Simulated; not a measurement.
# I(V) of Fe(100) / 2 layers LiF / Fe(100)

Aim: the current through Fe(100) / 2 layers LiF / Fe(100) against voltage, with the density solved under bias.

Method: plane-wave DFT, PBE+D3(BJ), PAW files, collinear spin; relaxation of a short slab with its lowest layers held; PAW set soft_1, in the first sound run; inputs show where later runs differ.

**1. The structure**

The cell holds 12 atoms: 8 Fe, 2 F and 2 Li. Its edges and angles: a = 2.866 Å, b = 2.866 Å, c = 31.399 Å, α = 90.0°, β = 90.0°, γ = 90.0°. It derives from LiF and Fe. Vacuum lies along c.

As a file:

```cif
data_structure
_symmetry_space_group_name_H-M 'P 1'
_symmetry_Int_Tables_number 1
_cell_length_a 2.8665
_cell_length_b 2.8665
_cell_length_c 31.3987
_cell_angle_alpha 90.000
_cell_angle_beta 90.000
_cell_angle_gamma 90.000
_cell_volume 258.00
loop_
_atom_site_label
_atom_site_type_symbol
_atom_site_fract_x
_atom_site_fract_y
_atom_site_fract_z
_atom_site_occupancy
Fe1 Fe 0.50000 0.50000 0.19109 1
Fe2 Fe 0.00000 0.00000 0.23674 1
Fe3 Fe 0.50000 0.50000 0.28238 1
Fe4 Fe 0.00000 0.00000 0.32803 1
F5 F 0.00000 0.00000 0.42039 1
Li6 Li 0.50000 0.50000 0.42039 1
F7 F 0.50000 0.50000 0.48406 1
Li8 Li 0.00000 0.00000 0.48406 1
Fe9 Fe 0.50000 0.50000 0.57642 1
Fe10 Fe 0.00000 0.00000 0.62207 1
Fe11 Fe 0.50000 0.50000 0.66772 1
Fe12 Fe 0.00000 0.00000 0.71336 1
```

**2. Relaxation of a short slab**

The distances at the junction aren't known in advance. A short slab of four layers a side finds them cheaply; its lowest layers are held. D3(BJ) dispersion is added in case the barrier binds weakly; it also acts between the metal's atoms, where it tends to overbind.

h

The input, input.yaml:

```yaml
crystal:
  lattice:
    - [2.8665, 0.0, 0.0]
    - [0.0, 2.8665, 0.0]
    - [0.0, 0.0, 31.3986740299]
  atoms:
    - { symbol: Fe, position: [0.5, 0.5, 0.191090872], spin: 3.0 }
    - { symbol: Fe, position: [0.0, 0.0, 0.236737704], spin: 3.0 }
    - { symbol: Fe, position: [0.5, 0.5, 0.2823845361], spin: 3.0 }
    - { symbol: Fe, position: [0.0, 0.0, 0.3280313681], spin: 3.0 }
    - { symbol: F, position: [0.0, 0.0, 0.4203919563] }
    - { symbol: Li, position: [0.5, 0.5, 0.4203919563] }
    - { symbol: F, position: [0.5, 0.5, 0.4840626077] }
    - { symbol: Li, position: [0.0, 0.0, 0.4840626077] }
    - { symbol: Fe, position: [0.5, 0.5, 0.5764231959], spin: 3.0 }
    - { symbol: Fe, position: [0.0, 0.0, 0.6220700279], spin: 3.0 }
    - { symbol: Fe, position: [0.5, 0.5, 0.66771686], spin: 3.0 }
    - { symbol: Fe, position: [0.0, 0.0, 0.713363692], spin: 3.0 }
magnetization:
  spin_polarized: true
kpoints:
  mp_grid: { grid: [9, 9, 1] }
hamiltonian:
  xc: pbe
  dispersion: d3bj
  pseudopotentials: { kind: paw, paw: { folder: soft_1 } }
scf:
  occupations: { method: fermi_dirac, width: 0.1 }
relax:
  f_tol: 0.03
  max_steps: 80
  constraints: [{ sites: [0, 1] }]
output:
  write_potential: true
  write_density: true
  volumetric_format: npy
```

Started as:

```bash
> dft run input.yaml --threads 4 --pin off --max-ram 15360MiB --backend cpu --events-out ev --progress --plain --runs-dir out
```

Numbers of over 12 decimals in the logs are rounded to 6 here.

The log of the run:

```text
Warning: crystal.symmetry: narrowed to the stabiliser of the relax constraints — unitary ops 16 → 8; lowered at sites 0, 1, 10, 11 (the operations that carried what is held of a site onto what its image site leaves free; the constrained walk keeps no symmetry that its constraints do not admit)
Engine: dft, aarch64-unknown-linux-gnu
Pseudopotentials: kind: paw
Pseudopotential: Fe, paw, valence charge 16, recommended cutoff 420 eV (normal), soft_1/Fe.paw
Pseudopotential: F, paw, valence charge 7, recommended cutoff 420 eV (normal), soft_1/F.paw
Pseudopotential: Li, paw, valence charge 3, recommended cutoff 420 eV (normal), soft_1/Li.paw
Functional definition: PBE
  parameter kappa = 0.804
  parameter beta = 0.066725
  exchange = pbe_x(kappa = kappa, mu = beta*pi^2/3)
  correlation = pbe_c(beta = beta)
Crystal: 12 atoms, lattice volume = 257.997 Å³
Basis set: ecut = 420 eV, 5037 PW (Γ), exchange–correlation on 40×40×432 points (8 copies of the dense FFT grid, shifted against one another)
Bands: 104, of which v1, the nominal top of the filled ones, is band 74 counted from 1 (73 counted from 0)
Symmetry: 8 space group operations
k-points: 15 of 81
Non-local potential: Fe, projectors of the file, l = 0: 3, l = 1: 2, l = 2: 3, l = 3: 1
Non-local potential: F, projectors of the file, l = 0: 2, l = 1: 2, l = 2: 1
Non-local potential: Li, projectors of the file, l = 0: 3, l = 1: 2, l = 2: 1
PAW form: soft (Blöchl's): semilocal exchange-correlation on the pseudo side does not see the compensation charge
PAW one-centre angular grid: Fe, 590 points (default); XC on 64 Gauss nodes
PAW one-centre angular grid: F, 110 points (default); XC on 64 Gauss nodes
PAW one-centre angular grid: Li, 110 points (default); XC on 96 Gauss nodes
Initial density: superposition of atomic densities (neutral atoms: chi_scale 0, normalization atom)
Starting moments: Σ|m| = 24 μB on 8 of 12 sites
Initial wavefunctions: pseudopotential atomic-orbital guess
Functional: x = pbe(κ = 0.804, μ = 0.219515), c = pbe(β = 0.066725)
SCF iter   1: F=—  HF=-37873.235271 eV  |F-HF|=—  |Δ(HF+E_count)|=         —  Δρ=4.36e-2 (↑2.73e-2 ↓4.36e-2)  dr2=2.16e1  dr2_m=9.98e-1  M=22.981 μB ∫|m|=23.272 μB  β_m=0.30  ethr=3.10e-3  ⟨swp⟩=8.1  Hψ=13943  notcnv=0  defer=133
Mixer restart at iter 1: flushing history
preconditioner: auto → LDOS  [metal: Δε(μ)=0.018 eV  Ē_g=7.906 eV  σ=0.100 eV  W_gap=0.04  n_scr=68 (ndim 8)  ℏωp=20.2 eV  f_vac=0.377  D(μ)=10.07/eV (n_scr^D=86)]
spin=Collinear: LDOS preconditioning applied to the charge; magnetization (m = ρ↑ − ρ↓) channel mixes plain (no charge-response kernel on spin).
SCF iter   2: F=—  HF=-37870.244830 eV  |F-HF|=—  |Δ(HF+E_count)|=    2.99e0  Δρ=2.29e-2 (↑1.52e-2 ↓2.29e-2)  dr2=4.85e0  dr2_m=5.78e-1  M=22.981 μB ∫|m|=23.432 μB  β_m=0.39  ethr=3.10e-3  ⟨swp⟩=2.5  Hψ=5416  notcnv=0  defer=324
SCF iter   3: F=—  HF=-37872.293602 eV  |F-HF|=—  |Δ(HF+E_count)|=    2.05e0  Δρ=1.07e-2 (↑6.20e-3 ↓1.07e-2)  dr2=3.16e-1  dr2_m=1.23e-1  M=22.704 μB ∫|m|=23.349 μB  β_m=0.44  ethr=3.10e-3  ⟨swp⟩=2.4  Hψ=5217  notcnv=0  defer=314
SCF iter   4: F=—  HF=-37873.154468 eV  |F-HF|=—  |Δ(HF+E_count)|=   8.61e-1  Δρ=4.64e-3 (↑4.13e-3 ↓4.64e-3)  dr2=5.26e-2  dr2_m=3.12e-2  M=22.460 μB ∫|m|=23.260 μB  β_m=0.69  ethr=2.14e-4  ⟨swp⟩=2.1  Hψ=5253  notcnv=0  defer=313
SCF iter   5: F=—  HF=-37873.523259 eV  |F-HF|=—  |Δ(HF+E_count)|=         —  Δρ=3.99e-3 (↑3.52e-3 ↓3.99e-3)  dr2=1.87e-2  dr2_m=2.92e-2  M=22.111 μB ∫|m|=23.031 μB  β_m=0.69  ethr=3.56e-5  ⟨swp⟩=2.1  Hψ=5553  notcnv=0  defer=313
SCF iter   6: F=—  HF=-37873.534594 eV  |F-HF|=—  |Δ(HF+E_count)|=   1.13e-2  Δρ=1.37e-3 (↑1.37e-3 ↓1.30e-3)  dr2=2.20e-3  dr2_m=3.46e-3  M=22.056 μB ∫|m|=23.004 μB  β_m=0.83  ethr=1.26e-5  ⟨swp⟩=2.0  Hψ=4577  notcnv=0  defer=313
SCF iter   7: F=—  HF=-37873.534954 eV  |F-HF|=—  |Δ(HF+E_count)|=   3.61e-4  Δρ=8.70e-4 (↑8.70e-4 ↓7.71e-4)  dr2=3.38e-3  dr2_m=6.15e-4  M=22.058 μB ∫|m|=22.998 μB  β_m=0.70  ethr=1.49e-6  ⟨swp⟩=2.6  Hψ=5789  notcnv=0  defer=311
SCF iter   8: F=—  HF=-37873.534091 eV  |F-HF|=—  |Δ(HF+E_count)|=   8.63e-4  Δρ=2.26e-4 (↑2.26e-4 ↓1.38e-4)  dr2=1.48e-4  dr2_m=4.16e-5  M=22.056 μB ∫|m|=22.996 μB  β_m=0.66  ethr=1.49e-6  ⟨swp⟩=2.1  Hψ=4728  notcnv=0  defer=311
SCF iter   9: F=—  HF=-37873.534071 eV  |F-HF|=—  |Δ(HF+E_count)|=   1.98e-5  Δρ=1.01e-4 (↑1.01e-4 ↓7.14e-5)  dr2=3.62e-5  dr2_m=6.99e-6  M=22.056 μB ∫|m|=22.995 μB  β_m=0.63  ethr=1.00e-7  ⟨swp⟩=2.6  Hψ=5436  notcnv=0  defer=305
SCF iter  10: F=—  HF=-37873.534074 eV  |F-HF|=—  |Δ(HF+E_count)|=   2.41e-6  Δρ=2.86e-5 (↑2.83e-5 ↓2.86e-5)  dr2=5.36e-6  dr2_m=7.77e-7  M=22.056 μB ∫|m|=22.994 μB  β_m=0.59  ethr=2.45e-8  ⟨swp⟩=2.4  Hψ=5098  notcnv=0  defer=305
SCF iter  11: F=-37873.534068 eV  HF=-37873.534075 eV  |F-HF|=6.54e-6  |Δ(HF+E_count)|=   8.31e-7  Δρ=3.33e-5 (↑1.61e-5 ↓3.33e-5)  dr2=7.34e-6  dr2_m=6.16e-7  M=22.056 μB ∫|m|=22.994 μB  ethr=3.62e-9  ⟨swp⟩=8.5  Hψ=21694  notcnv=0
WARN: dispersion: an atom stands within reach of a switch of its C6 between two reference coordination numbers of its element: through that C6 alone, e_disp changes by 0.025 eV or more while the distances to its neighbours run over a stretch of 0.05 Å that contains this geometry (sites counted from 0 in the run's list of atoms or, in a supercell that it derives, in that cell's: here a list of 12) — site 0 (Fe): coordination number 5.412 (about 4.92 to 5.90 with every neighbour 0.05 Å farther or nearer), switch near 5.393 between the references 9.138 (weight 0.76) and 1.648 (weight 0.24), e_disp changing by some 0.15 eV; [rest of the remark cut]
SCF 1 converged in 11 iterations: F = -37873.534068 eV  dr2 = 7.34e-6
  greatest PAW one-centre occupation: 1.001 electrons in one spin orbital (limit 2), on the Fe atom at site 3 (counted from 0), in its partial waves of l = 1
relax step   1: F+E_penalty+E_count = -37873.53406801 eV  Δ(F+E_penalty+E_count) = +0.000e0 eV  max|allowed force component| = 4.720e0 eV/Å  Δτ_max = 0.0000 Å  (11 SCF iters, dr2 threshold 2.25e-5 eV, accepted)
Initial density: handed on by an earlier stage of this run
Starting moments: Σ|m| = 24 μB on 8 of 12 sites; this step starts from the density that it was given
Initial wavefunctions: those handed on with the density
iter 1 solved again at ethr=6.18e-4 eV; its pass at ethr=3.10e-3 eV (dr2=9.15e-1 eV) is discarded
SCF iter   1: F=—  HF=-37873.560063 eV  |F-HF|=—  |Δ(HF+E_count)|=         —  Δρ=1.09e-2 (↑8.18e-3 ↓1.09e-2)  dr2=9.05e-1  dr2_m=1.66e-1  M=22.188 μB ∫|m|=23.152 μB  β_m=0.30  ethr=6.18e-4  ⟨swp⟩=1.2  Hψ=12741  notcnv=0  defer=274
[...]
relax step  28: F+E_penalty+E_count = -37874.03804359 eV  Δ(F+E_penalty+E_count) = -2.814e-4 eV  max|allowed force component| = 3.891e-2 eV/Å  Δτ_max = 0.0062 Å  (9 SCF iters, accepted)
relax step  29: F+E_penalty+E_count = -37874.03804498 eV  Δ(F+E_penalty+E_count) = -1.389e-6 eV  max|allowed force component| = 4.619e-2 eV/Å  Δτ_max = 0.0079 Å  (9 SCF iters, accepted)
relax step  30: F+E_penalty+E_count = -37874.03809862 eV  Δ(F+E_penalty+E_count) = -5.364e-5 eV  max|allowed force component| = 1.179e-2 eV/Å  Δτ_max = 0.0029 Å  (6 SCF iters, dr2 threshold 9.88e-7 eV, accepted)
iter 1 solved again at ethr=5.44e-11 eV; its pass at ethr=3.10e-3 eV (dr2=8.05e-8 eV) is discarded
SCF iter   1: F=—  HF=-37874.038099 eV  |F-HF|=—  |Δ(HF+E_count)|=         —  Δρ=5.87e-6 (↑5.87e-6 ↓2.10e-6)  dr2=8.06e-8  dr2_m=2.43e-8  M=21.726 μB ∫|m|=22.688 μB  β_m=0.65  ethr=5.44e-11  ⟨swp⟩=1.1  Hψ=7445  notcnv=0  defer=302
preconditioner: auto → LDOS  [metal: Δε(μ)=0.012 eV  Ē_g=8.503 eV  σ=0.100 eV  W_gap=0.03  n_scr=18 (ndim 8)  ℏωp=20.7 eV  f_vac=0.429  D(μ)=10.71/eV (n_scr^D=94)]
spin=Collinear: LDOS preconditioning applied to the charge; magnetization (m = ρ↑ − ρ↓) channel mixes plain (no charge-response kernel on spin).
SCF iter   2: F=—  HF=-37874.038099 eV  |F-HF|=—  |Δ(HF+E_count)|=   9.36e-9  Δρ=3.27e-6 (↑3.27e-6 ↓2.35e-6)  dr2=8.09e-8  dr2_m=7.06e-9  M=21.726 μB ∫|m|=22.688 μB  β_m=0.38  ethr=5.44e-11  ⟨swp⟩=2.0  Hψ=5443  notcnv=0  defer=302
SCF iter   3: F=—  HF=-37874.038099 eV  |F-HF|=—  |Δ(HF+E_count)|=   1.34e-8  Δρ=3.84e-6 (↑9.58e-7 ↓3.84e-6)  dr2=1.35e-7  dr2_m=1.29e-8  M=21.726 μB ∫|m|=22.688 μB  β_m=0.60  ethr=5.44e-11  ⟨swp⟩=2.0  Hψ=4967  notcnv=0  defer=302
SCF iter   4: F=-37874.038099 eV  HF=-37874.038099 eV  |F-HF|=1.19e-8  |Δ(HF+E_count)|=   2.15e-9  Δρ=9.06e-7 (↑9.06e-7 ↓7.47e-7)  dr2=1.19e-8  dr2_m=7.14e-10  M=21.726 μB ∫|m|=22.688 μB  ethr=5.44e-11  ⟨swp⟩=7.0  Hψ=16653  notcnv=0
WARN: dispersion: an atom stands within reach of a switch of its C6 between two reference coordination numbers of its element: through that C6 alone, e_disp changes by 0.025 eV or more while the distances to its neighbours run over a stretch of 0.05 Å that contains this geometry (sites counted from 0 in the run's list of atoms or, in a supercell that it derives, in that cell's: here a list of 12) — site 0 (Fe): coordination number 5.334 (about 4.85 to 5.82 with every neighbour 0.05 Å farther or nearer), switch near 5.393 between the references 1.648 (weight 0.97) and 9.138 (weight 0.03), e_disp changing by some 0.15 eV; [rest of the remark cut]
SCF 31 converged in 4 iterations: F = -37874.038099 eV  dr2 = 1.19e-8
relax step  31: F+E_penalty+E_count = -37874.03809876 eV  Δ(F+E_penalty+E_count) = -1.395e-7 eV  max|allowed force component| = 1.175e-2 eV/Å  Δτ_max = 0.0000 Å  (4 SCF iters, accepted)
NSCF: frozen V_eff on 15 k-points
the band table was solved once a step of the walk had ended and its energy, with any forces and stress, was formed, with the checks that follow a solve (16319 applications of the Hamiltonian). They found nothing against the state; the energy, forces and stress were not computed again (output.eigenvalues in the input reference)
WARN: The output density's exchange-correlation potential varies sharply where the density is thin. Do not read a vacuum level from v_tot or v_xc, or from such a field of the output density. On a cell that repeats whose density bears no net charge and no dipole along the vacuum's axis use v_es (v_loc + v_h of the components); under efield.dipole_correction with no amplitude use v_es + v_field, which holds any externa [...]
an SCF from antiferromagnetic starting moments (-3.03, -3.00, -3.00, -3.00, 0.00, 0.00, 0.00, 0.00, 3.00, 3.00, 3.00, 3.03 Bohr magnetons, atom by atom) was not made, so that it is not known whether that order lies lower: the deck asks for what bars it, or types moments that do (magnetization.spin_polarized, in the input reference, names some of the keys), or the run goes by scf.lower_state_search: light, the default, which as a rule tries one only behind a close that has lost an order of both signs, or on which an open d or half-filled 4f shell of a PAW file has lost a moment that was set nearer to Hund's than to what is left; [rest of the remark cut]
SCF converged after 4 iterations
Magnetization: 21.7261 μB (84.8630 up, 63.1370 down)
Absolute magnetization: 22.6892 μB (∫|ρ↑−ρ↓|, with the PAW one-centre terms)
Spin contamination: 0.4173 ħ² per cell (⟨S²⟩ above its minimum at these occupations)
Per-site moments (μB) at R_I (Å): [(2.961408, 1.024016), (2.524034, 1.024016), (2.418566, 0.996665), (2.815793, 0.950530), (0.024445, 0.832575), (-0.0016264, 0.834265), (0.024443, 0.834265), (-0.00164054, 0.832575), (2.815848, 0.948511), (2.414614, 0.997446), (2.522868, 1.026082), (2.966677, 1.026082)]
Free energy (F): -37874.038099 eV
Harris-Foulkes:  -37874.038099 eV  (|F-HF|=1.19e-8)
Internal energy: -37873.691515 eV  (E = F + TS)
E sigma→0 (E₀):  -37873.864807 eV
Entropy (-TS):   -0.346583 eV (-28.882 meV/atom)
Fermi energy:    5.520058 eV
--- Per-component energies (eV) ---
  E_band       = -3622.140149
  E_kinetic    = 3056.614553
  E_local      = -255928.024445  (includes V_loc(G=0)·N_el)
  E_nonlocal   = 2473.513691
  E_hartree    = 125462.161331
  E_xc         = -1047.588842
  E_vxc        = -1344.582760  (∫ρ·V_xc dr)
  E_paw        = -11527.244651  (= ΣΔE_a)
  E_vpaw       = -2803.975312  (= ΣTr[D̂ρ^β])
  E_aug_tail   = -0.006340  (compensation charges beyond the density's cutoff)
  E_ewald      = 99639.862837
  E_disp       = -2.979647  (pairwise vdW)
  E_smearing   = -0.346583  (= −TS)
  E_closure    = 0.000000  (closes the sum)
  Σ components = -37874.038099   (vs F -37874.038099, Δ=0.00e0)
--- Forces (eV/Å), atoms counted from 1 ---
  atom   1  Fe     0.00000000     0.00000000    -0.27146993
  atom   2  Fe     0.00000000     0.00000000     0.27111252
  atom   3  Fe    -0.00000000     0.00000000     0.00623398
  atom   4  Fe     0.00000000     0.00000000    -0.00405491
  atom   5  F      0.00000000     0.00000000    -0.00045975
  atom   6  Li    -0.00000000     0.00000000    -0.00183782
  atom   7  F      0.00000000     0.00000000    -0.00042903
  atom   8  Li     0.00000000     0.00000000     0.00215308
  atom   9  Fe     0.00000000     0.00000000    -0.00119232
  atom  10  Fe     0.00000000     0.00000000     0.00831517
  atom  11  Fe    -0.00000000     0.00000000     0.00342901
  atom  12  Fe    -0.00000000     0.00000000    -0.01175057
  max |Σ_I F_I| component: 4.94e-5 eV/Å
--- Band table (eV; the first three rows and the last of 30) ---
  k-point 0 ↑: bands = [... 70 lower, 3.7408, 3.7408, 3.7539, 3.7539, 3.9333, 3.9378, 4.2429, 4.3463, ... 26 higher]
  k-point 1 ↑: bands = [... 70 lower, 3.8264, 3.8394, 4.0005, 4.0048, 4.0186, 4.0326, 4.2519, 4.3012, ... 26 higher]
  k-point 2 ↑: bands = [... 70 lower, 3.9145, 3.9281, 4.0647, 4.0746, 4.1622, 4.1873, 4.2448, 4.2534, ... 26 higher]
  k-point 14 ↓: bands = [... 70 lower, 6.9987, 7.0106, 7.3596, 7.3630, 7.3818, 7.3838, 7.4510, 7.4622, ... 26 higher]
--- Relaxed structure (31 steps of the walk, 25 accepted, 0 SCFs on fresh bases) ---
  F+E_penalty+E_count = -37874.03809876 eV   max|allowed force component| = 1.175e-2 eV/Å
  atoms:
    - { symbol: Fe, position: [0.5, 0.5, 0.191091] }
    - { symbol: Fe, position: [0.0, 0.0, 0.236738] }
    - { symbol: Fe, position: [0.5, 0.5, 0.284452] }
    - { symbol: Fe, position: [0, 0.0, 0.326335] }
    - { symbol: F, position: [0, 0.0, 0.399724] }
    - { symbol: Li, position: [0.5, 0.5, 0.397648] }
    - { symbol: F, position: [0.5, 0.5, 0.462061] }
    - { symbol: Li, position: [0, 0.0, 0.464005] }
    - { symbol: Fe, position: [0.5, 0.5, 0.535294] }
    - { symbol: Fe, position: [0, 0.0, 0.577287] }
    - { symbol: Fe, position: [0.5, 0.5, 0.624461] }
    - { symbol: Fe, position: [0, 0.0, 0.670383] }
```

Wall time 15 min (4 threads of Arm Neoverse V1, shared host); peak memory 1.1 GiB; 59 min of CPU time.

Relaxation path (22 of 31):

```csv
step,energy less that of the first step (eV),largest force component (eV/Å)
1,0.0000,4.7201
2,-0.0310,1.2679
4,-0.2277,0.8885
5,-0.1883,0.1739
7,-0.1887,0.1130
8,-0.1854,1.4862
10,-0.3205,0.0969
11,-0.3387,0.0932
12,-0.3655,0.0897
14,-0.4249,0.6358
15,-0.4146,0.7978
17,-0.4533,0.5086
18,-0.4479,4.9447
20,-0.4744,0.4482
21,-0.4896,0.1916
22,-0.5000,0.5012
24,-0.5030,0.0945
25,-0.5033,0.0771
27,-0.5031,0.1150
28,-0.5040,0.0389
30,-0.5040,0.0118
31,-0.5040,0.0118
```

Relaxation steps 5, 7, 8, 15, 18, 27 were tried and not accepted.

The atoms that moved most (Å):

```csv
atom,dx,dy,dz,length
Fe10,0.000,0.000,-1.406,1.406
Fe11,0.000,0.000,-1.358,1.358
Fe12,0.000,0.000,-1.350,1.350
Fe9,0.000,0.000,-1.291,1.291
Li6,0.000,0.000,-0.714,0.714
F7,0.000,0.000,-0.691,0.691
F5,0.000,0.000,-0.649,0.649
Li8,0.000,0.000,-0.630,0.630
```

This step gave:

```
free energy             : -37874.0381 eV
energy at zero smearing : -37873.8648 eV
Fermi energy            : 5.520 eV
total moment            : 21.73 μB
absolute magnetization  : 22.69 μB
```

One spacing between layers goes from 2.90 Å at the start to 2.24 Å. The largest force component on a free atom ends at 0.012 eV/Å, under the tolerance of 0.03, after 31 steps.

(Part 1 of 3 ends here.)

[Logs are printed without paths, hosts, clocks, repeated set-up lines and the standing remarks that a program may print on its own settings, such as how far it seeks lower states.]

[Hosts, paths, dates, database ids (printed as entryN), source tags and the programs' standing remarks are cut or masked in the printed files.]
